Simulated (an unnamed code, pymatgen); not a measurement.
## TlB2: calculated diffraction lines

Space group P6/mmm (no. 191), a = 3.1115 Å, c = 5.0727 Å.

```csv
site,atom,x,y,z
1a,Tl,0,0,0
2d,B,2/3,1/3,1/2
```

The structure is made up (other elements in a known structure type) and was relaxed with DFT (PBE) in that symmetry; it need not be stable.

Q: Which lines appear with neutrons of λ = 1.1545 Å (absorption by B left out) between 0° and 80°, and how strong are they (lines of intensity 1 or more; no thermal factor)?

| 2θ (°) | d (Å) | I | hkl |
| --- | --- | --- | --- |
| 13.068 | 5.0727 | 1.2 | 001 |
| 24.740 | 2.6946 | 3.9 | 100 |
| 26.311 | 2.5363 | 35.7 | 002 |
| 28.077 | 2.3797 | 100.0 | 101 |
| 36.426 | 1.8469 | 3.8 | 102 |
| 43.560 | 1.5557 | 42.3 | 110 |
| 47.536 | 1.4323 | 38.4 | 103 |
| 50.738 | 1.3473 | 1.1 | 200 |
| 51.607 | 1.3261 | 63.4 | 112 |
| 52.630 | 1.3022 | 32.4 | 201 |
| 54.154 | 1.2682 | 9.8 | 004 |
| 58.044 | 1.1899 | 1.7 | 202 |
| 60.407 | 1.1474 | 1.6 | 104 |
| 66.436 | 1.0537 | 22.7 | 203 |
| 69.052 | 1.0185 | 1.3 | 210 |
| 70.633 | 0.9985 | 41.9 | 211 |
| 71.925 | 0.9830 | 38.8 | 114 |
| 74.886 | 0.9495 | 19.4 | 105 |
| 75.291 | 0.9451 | 2.4 | 212 |
| 77.380 | 0.9234 | 1.1 | 204 |
| 79.983 | 0.8982 | 17.1 | 300 |

The strongest lines are 101 at 28.08°, 112 at 51.61° and 110 at 43.56°. These are simulated lines (pymatgen; kinematic powder neutron diffraction, constant wavelength, bound coherent scattering lengths of natural elements, Lorentz factor 1/(sin² θ cos θ), nuclear scattering alone).

Intensity goes as |F|² × multiplicity × Lorentz factor, with F = Σ b exp(−B s²) × Σ exp 2πi(hx + ky + lz) over the elements, s = sin θ/λ (b in fm):

| hkl | s (Å⁻¹) | Tl: b·T × phase sum | B: b·T × phase sum | abs F | m | L | I |
| --- | --- | --- | --- | --- | --- | --- | --- |
| 101 | 0.210 | 8.78 × (1.00) | 5.30 × (1.00) | 14.1 | 12 | 17.5 | 100.0 |
| 110 | 0.321 | 8.78 × (1.00) | 5.30 × (2.00) | 19.4 | 6 | 7.8 | 42.3 |
| 202 | 0.420 | 8.78 × (1.00) | 5.30 × (-1.00) | 3.5 | 12 | 4.9 | 1.7 |

For 101, |F| is 73 % of what all atoms in phase would give; for 202 it is 18 %.

Run times and hardware (TlB2), all on 4 threads of Arm Neoverse V2, shared host:

| program | run | level | atoms | k-mesh | cutoff | wall time |
| --- | --- | --- | --- | --- | --- | --- |
| pymatgen | neutron powder pattern | – | – | – | – | 1.2 s |
| unnamed code | cell relaxation | PBE | 3 | 8×8×8 | 420 eV | 10 s |

[Logs are printed without paths, hosts, clocks, repeated set-up lines and the standing remarks that a program may print on its own settings, such as how far it seeks lower states.]

[A formula made up here can match a known compound.]
